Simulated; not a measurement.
# Superlattices: InGaP2 by DFT and G0W0, part 3 of 3

Wanted: a short ladder of methods on each member of a series (InGaP2; superlattices).

PBEsol, HSE06 and G0W0, plane waves, PAW. Known limits of the many-body steps: not at the basis limit; no spin-orbit coupling; coarse k mesh.

So far. Step 11 (InGaP2, (GaP)3(InP)3 along [001]: HSE06): The gap stands +0.95 eV against PBEsol. Step 12 (InGaP2, (GaP)3(InP)3 along [001]: PBEsol+SOC): The gap stands −0.03 eV against PBEsol.

The structure was built from a prototype and need not be the compound's stable phase.

## 13. InGaP2, (GaP)4(InP)4 along [001]: PBEsol

This step: DFT, PBEsol, plane waves, PAW; PAW set soft_1.

The input, input.yaml:

```yaml
crystal:
  lattice:
    - [3.9931171734, 0.0, 0.0]
    - [0.0, 3.9948280749, 0.0]
    - [0.0, 0.0, 22.7331460315]
  atoms:
    - { symbol: Ga, position: [0.0, 0.0, 0.0298829812] }
    - { symbol: P, position: [0.5, 0.0, 0.0876419645] }
    - { symbol: Ga, position: [0.5, 0.5, 0.1452615064] }
    - { symbol: P, position: [0.0, 0.5, 0.2029318105] }
    - { symbol: Ga, position: [0.0, 0.0, 0.2605683682] }
    - { symbol: P, position: [0.5, 0.0, 0.318218542] }
    - { symbol: Ga, position: [0.5, 0.5, 0.3759265656] }
    - { symbol: P, position: [0.0, 0.5, 0.4330638012] }
    - { symbol: In, position: [0.0, 0.0, 0.5008661547] }
    - { symbol: P, position: [0.5, 0.0, 0.5681784902] }
    - { symbol: In, position: [0.5, 0.5, 0.6355036697] }
    - { symbol: P, position: [0.0, 0.5, 0.7028859306] }
    - { symbol: In, position: [0.0, 0.0, 0.7702159405] }
    - { symbol: P, position: [0.5, 0.0, 0.8375910065] }
    - { symbol: In, position: [0.5, 0.5, 0.9048439073] }
    - { symbol: P, position: [0.0, 0.5, 0.9727199775] }
kpoints:
  mp_grid: { grid: [6, 6, 2] }
  band_path:
    path:
      - [[0.0, 0.0, 0.0], [0.5, 0.0, 0.0], [0.5, 0.5, 0.0], [0.0, 0.5, 0.0], [0.0, 0.0, 0.0], [0.0, 0.0, 0.5], [0.5, 0.0, 0.5], [0.5, 0.5, 0.5], [0.0, 0.5, 0.5], [0.0, 0.0, 0.5]]
      - [[0.5, 0.0, 0.0], [0.5, 0.0, 0.5]]
      - [[0.0, 0.5, 0.0], [0.0, 0.5, 0.5]]
      - [[0.5, 0.5, 0.0], [0.5, 0.5, 0.5]]
    npoints: 10
hamiltonian:
  xc: pbesol
  pseudopotentials: { kind: paw, paw: { folder: soft_1 }, xc_functional: pbe }
scf:
  occupations: { method: fermi_dirac, width: 0.02 }
  n_extra_bands: 9
output:
  eigenvalues: true
  write_density: true
  write_potential: true
  elf: true
  volumetric_format: npy
```

On the command line:

```console
dft run input.yaml --threads 4 --pin off --max-ram 17510MiB --backend cpu --events-out ev --progress --plain --runs-dir out
```

Numbers of over 12 decimals in the logs are rounded to 6 here.

Output:

```text
[...]
Crystal: 16 atoms, lattice volume = 362.635 Å³
Basis set: ecut = 420 eV, 7099 PW (Γ)
Bands: 81, of which v1, the nominal top of the filled ones, is band 72 counted from 1 (71 counted from 0)
Symmetry: 4 space group operations
[...]
k-points: 32 of 72
[...]
--- Band table (eV; the first three rows and the last of 32) ---
  k-point 0: bands = [... 68 lower, 6.4945, 6.9224, 7.0618, 7.0663, 8.0019, 8.2013, 8.2165, 8.6835, ... 5 higher]
  k-point 1: bands = [... 68 lower, 6.7301, 6.7331, 6.9860, 6.9912, 8.1911, 8.1942, 8.5264, 8.6884, ... 5 higher]
  k-point 2: bands = [... 68 lower, 6.5053, 6.5164, 6.6195, 6.9837, 8.5445, 8.8767, 8.9985, 9.0284, ... 5 higher]
  k-point 31: bands = [... 68 lower, 4.3682, 4.3749, 4.4115, 4.4123, 8.7729, 8.7842, 8.8899, 8.9073, ... 5 higher]
[key lines of the parts left out:]
SCF converged after 11 iterations
Free energy (F): -42999.535440 eV
Fermi energy:    7.540522 eV
```

It took 2.9 min on 4 threads of Arm Neoverse N1, shared host; peak memory 2.4 GiB.

Numbers from this step:

| Quantity | Value |
| --- | --- |
| gap | 0.9356 eV |
| valence top at | Γ |
| conduction bottom at | Γ |
| least direct gap | 0.9356 eV |

The gap is direct, at Γ.

Electronic bands along the path, in eV, zero at the top of the highest nominally filled band:

| point | band 69 | band 70 | band 71 | band 72 | band 73 | band 74 | band 75 | band 76 |
| --- | --- | --- | --- | --- | --- | --- | --- | --- |
| Γ | -0.57 | -0.14 | 0.00 | 0.00 | 0.94 | 1.14 | 1.15 | 1.62 |
| halfway | -0.71 | -0.67 | -0.58 | -0.20 | 1.61 | 1.72 | 1.78 | 2.00 |
| X | -0.84 | -0.79 | -0.78 | -0.77 | 1.26 | 1.28 | 2.14 | 2.16 |
| halfway | -1.97 | -1.93 | -1.88 | -1.86 | 2.23 | 2.24 | 2.29 | 2.31 |
| S | -2.60 | -2.59 | -2.58 | -2.58 | 1.48 | 1.49 | 1.86 | 1.86 |
| halfway | -1.97 | -1.93 | -1.88 | -1.86 | 2.23 | 2.25 | 2.29 | 2.31 |
| Y | -0.83 | -0.79 | -0.77 | -0.77 | 1.26 | 1.28 | 2.14 | 2.16 |
| halfway | -0.71 | -0.67 | -0.57 | -0.19 | 1.61 | 1.73 | 1.79 | 2.00 |
| Γ | -0.57 | -0.14 | 0.00 | 0.00 | 0.94 | 1.14 | 1.15 | 1.62 |
| halfway | -0.43 | -0.35 | -0.04 | -0.03 | 1.08 | 1.13 | 1.20 | 1.63 |
| Z | -0.34 | -0.33 | -0.08 | -0.07 | 1.12 | 1.13 | 1.46 | 1.62 |
| halfway | -0.94 | -0.85 | -0.50 | -0.21 | 1.68 | 1.84 | 1.88 | 1.99 |
| U | -0.84 | -0.79 | -0.78 | -0.77 | 1.50 | 1.51 | 1.69 | 1.71 |
| halfway | -1.91 | -1.90 | -1.88 | -1.84 | 2.27 | 2.32 | 2.40 | 2.41 |
| R | -2.70 | -2.69 | -2.65 | -2.65 | 1.71 | 1.72 | 1.82 | 1.84 |
| halfway | -1.91 | -1.90 | -1.88 | -1.84 | 2.28 | 2.32 | 2.40 | 2.41 |
| T | -0.83 | -0.79 | -0.77 | -0.77 | 1.50 | 1.51 | 1.69 | 1.72 |
| halfway | -0.94 | -0.85 | -0.50 | -0.21 | 1.69 | 1.84 | 1.89 | 1.99 |
| Z | -0.34 | -0.33 | -0.08 | -0.07 | 1.12 | 1.13 | 1.46 | 1.62 |
| jump to X | -0.84 | -0.79 | -0.78 | -0.77 | 1.26 | 1.28 | 2.14 | 2.16 |
| halfway | -0.84 | -0.79 | -0.78 | -0.77 | 1.34 | 1.36 | 1.91 | 1.92 |
| U | -0.84 | -0.79 | -0.78 | -0.77 | 1.50 | 1.51 | 1.69 | 1.71 |
| jump to Y | -0.83 | -0.79 | -0.77 | -0.77 | 1.26 | 1.28 | 2.14 | 2.16 |
| halfway | -0.83 | -0.79 | -0.77 | -0.77 | 1.35 | 1.37 | 1.91 | 1.92 |
| T | -0.83 | -0.79 | -0.77 | -0.77 | 1.50 | 1.51 | 1.69 | 1.72 |
| jump to S | -2.60 | -2.59 | -2.58 | -2.58 | 1.48 | 1.49 | 1.86 | 1.86 |

The cell holds 16 atoms: 4 Ga, 8 P and 4 In. Cell: a = 3.993 Å, b = 3.995 Å, c = 22.733 Å, α = 90.0°, β = 90.0°, γ = 90.0°. It derives from GaP. Regions: GaP, 8 atoms (4 Ga and 4 P); InP, 8 atoms (4 In and 4 P). The structure's axis is c.

The structure was relaxed with PBEsol.

## 14. InGaP2, (GaP)4(InP)4 along [001]: HSE06

This step: DFT, HSE06, plane waves, PAW; PAW set soft_1.

input.yaml, the sections that differ from step 13:

```yaml
kpoints:
  mp_grid: { grid: [4, 4, 1] }
  band_path:
    path:
      - [0.0, 0.0, 0.0]
      - [0.5, 0.0, 0.0]
      - [0.5, 0.5, 0.0]
      - [0.0, 0.5, 0.0]
      - [0.0, 0.0, 0.5]
      - [0.5, 0.0, 0.5]
      - [0.5, 0.5, 0.5]
      - [0.0, 0.5, 0.5]
    npoints: 1
hamiltonian:
  xc: hse06
  pseudopotentials: { kind: paw, paw: { folder: soft_1 } }
scf:
  occupations: { method: fixed }
  n_extra_bands: 9
# crystal, output: as in step 13
```

Output:

```text
[...]
Crystal: 16 atoms, lattice volume = 362.635 Å³
Basis set: ecut = 420 eV, 7099 PW (Γ)
Bands: 81, of which v1, the nominal top of the filled ones, is band 72 counted from 1 (71 counted from 0)
Symmetry: 4 space group operations
[...]
k-points: 9 of 16
[...]
SCF iter   1: F=—  HF=-43575.131354 eV  |F-HF|=—  |Δ(HF+E_count)|=         —  Δρ=3.90e-2  dr2=8.73e0  ethr=1.00e-1  ⟨swp⟩=5.0  Hψ=2284  notcnv=0
[...]
E sigma→0 (E₀):  -43596.075390 eV
Fermi energy:    6.742153 eV
[...]
--- Band table (eV; the first three rows and the last of 9) ---
  k-point 0: bands = [... 68 lower, 6.1411, 6.6197, 6.7374, 6.7422, 8.6055, 8.6909, 8.6994, 9.1762, ... 5 higher]
  k-point 1: bands = [... 68 lower, 6.0074, 6.0492, 6.1320, 6.5360, 9.2251, 9.3808, 9.4119, 9.6054, ... 5 higher]
  k-point 2: bands = [... 68 lower, 5.8437, 5.8920, 5.9070, 5.9107, 8.8885, 8.9117, 9.7916, 9.8165, ... 5 higher]
  k-point 8: bands = [... 68 lower, 3.9559, 3.9575, 3.9679, 3.9682, 8.9746, 8.9752, 9.4400, 9.4408, ... 5 higher]
[key lines of the parts left out:]
Free energy (F): -43596.075390 eV
```

Elapsed: 8.9 min, on 4 threads; peak memory 5.9 GiB.

Numbers from this step:

| Item | Value |
| --- | --- |
| gap | 1.863 eV |
| valence top at | Γ |
| conduction bottom at | Γ |
| least direct gap | 1.863 eV |

The gap stands +0.93 eV against PBEsol.

## 15. The series together

Gaps in eV; G0W0 is the gap on the mesh, lowered by the amount that the mesh misses the start's edges, a rough step that assumes the same correction there; * marks bindings not settled in the k mesh.

| member | atoms | space group | PBEsol | HSE06 | spin-orbit change | G0W0 | exciton binding | GW time |
| --- | --- | --- | --- | --- | --- | --- | --- | --- |
| InGaP2, (GaP)1(InP)1 along [001] | 4 | Pmm2 | 0.90 | 1.84 | −0.03 | 1.61 | - | 2.4 min |
| InGaP2, (GaP)2(InP)2 along [001] | 8 | Pmm2 | 0.95 | 1.91 | −0.03 | 1.68 | - | 9 min |
| InGaP2, (GaP)3(InP)3 along [001] | 12 | Pmm2 | 0.95 | 1.90 | −0.03 | - | - | - |
| InGaP2, (GaP)4(InP)4 along [001] | 16 | Pmm2 | 0.94 | 1.86 | - | - | - | - |

Where the band-edge states of (GaP)1(InP)1 along [001] lie (the cut between layers is rough, so equal layers can differ by a few per cent):

Share of the window's density in each layer, cut midway between layers. Edge layer shares, by row:

| states | window from the valence top (eV) | GaP | InP |
| --- | --- | --- | --- |
| valence edge | -0.08 to 0 | 0.513 | 0.487 |
| conduction edge | 0.85 to 0.98 | 0.552 | 0.448 |

Where the band-edge states of (GaP)2(InP)2 along [001] lie (the cut between layers is rough, so equal layers can differ by a few per cent):

Share of the window's density in each layer, cut midway between layers. Edge layer shares, by row:

| states | window from the valence top (eV) | GaP | InP |
| --- | --- | --- | --- |
| valence edge | -0.08 to 0 | 0.461 | 0.539 |
| conduction edge | 0.9 to 1.03 | 0.484 | 0.516 |

Where the band-edge states of (GaP)3(InP)3 along [001] lie (the cut between layers is rough, so equal layers can differ by a few per cent):

Share of the window's density in each layer, cut midway between layers. Edge layer shares, by row:

| states | window from the valence top (eV) | GaP | InP |
| --- | --- | --- | --- |
| valence edge | -0.08 to 0 | 0.405 | 0.595 |
| conduction edge | 0.9 to 1.03 | 0.469 | 0.531 |

Where the band-edge states of (GaP)4(InP)4 along [001] lie (the cut between layers is rough, so equal layers can differ by a few per cent):

Share of the window's density in each layer, cut midway between layers. Edge layer shares, by row:

| states | window from the valence top (eV) | GaP | InP |
| --- | --- | --- | --- |
| valence edge | -0.08 to 0 | 0.278 | 0.722 |
| conduction edge | 0.89 to 1.02 | 0.452 | 0.548 |

## 16. Summary of results

```yaml
ingap2_gap_1_inp_1_along_001: PBEsol 0.90, HSE06 1.84, G0W0 1.61 eV
ingap2_gap_2_inp_2_along_001: PBEsol 0.95, HSE06 1.91, G0W0 1.68 eV
ingap2_gap_3_inp_3_along_001: PBEsol 0.95, HSE06 1.90 eV
ingap2_gap_4_inp_4_along_001: PBEsol 0.94, HSE06 1.86 eV
```

In words: G0W0 lies −0.23 to −0.23 eV from HSE06 over the members, a nearly fixed distance. The G0W0 correction on the mesh lies between +0.72 and +0.73 eV for the least gap; direct gaps can shift otherwise. No sound G0W0 result stands for (GaP)3(InP)3 along [001] and (GaP)4(InP)4 along [001]: the run was not made, did not end or was set aside. The structures are generated and relaxed with symmetry kept; the mixed members are model cells. Bands and cutoff are finite, so the gap is not at the basis limit. The miss can reach some tenths of an eV and take either sign; the mesh is an error of its own. For (GaP)1(InP)1 along [001]: the 4×4×4 mesh is coarse for this cell (its supercell is 16 Å along the shortest edge). The RPA ε∞ on it, from the PBEsol start, is 15.61, 20.61 and 20.74; such meshes misread the long-range screening, most where the gap is narrow. The many-body steps are scalar-relativistic: spin-orbit coupling is not in them. For (GaP)2(InP)2 along [001]: the 4×4×2 mesh is coarse for this cell (its supercell is 16 Å along the shortest edge). The RPA ε∞ on it, from the PBEsol start, is 15.96, 19.81 and 19.89; such meshes misread the long-range screening, most where the gap is narrow.

[Paths, hosts, dates, memory and timing lines, banners, echoed tables and standing remarks are left out of the program output.]

[Logs are printed without paths, hosts, clocks, repeated set-up lines and the standing remarks that a program may print on its own settings, such as how far it seeks lower states.]

[Runs of the session that timed out or met a known fault of the program may be left out.]

[Cells called generated may have been cut or substituted from an entry of the Crystallography Open Database or the Materials Project.]

[Hosts, paths, dates, database ids (printed as entryN), source tags and the programs' standing remarks are cut or masked in the printed files.]
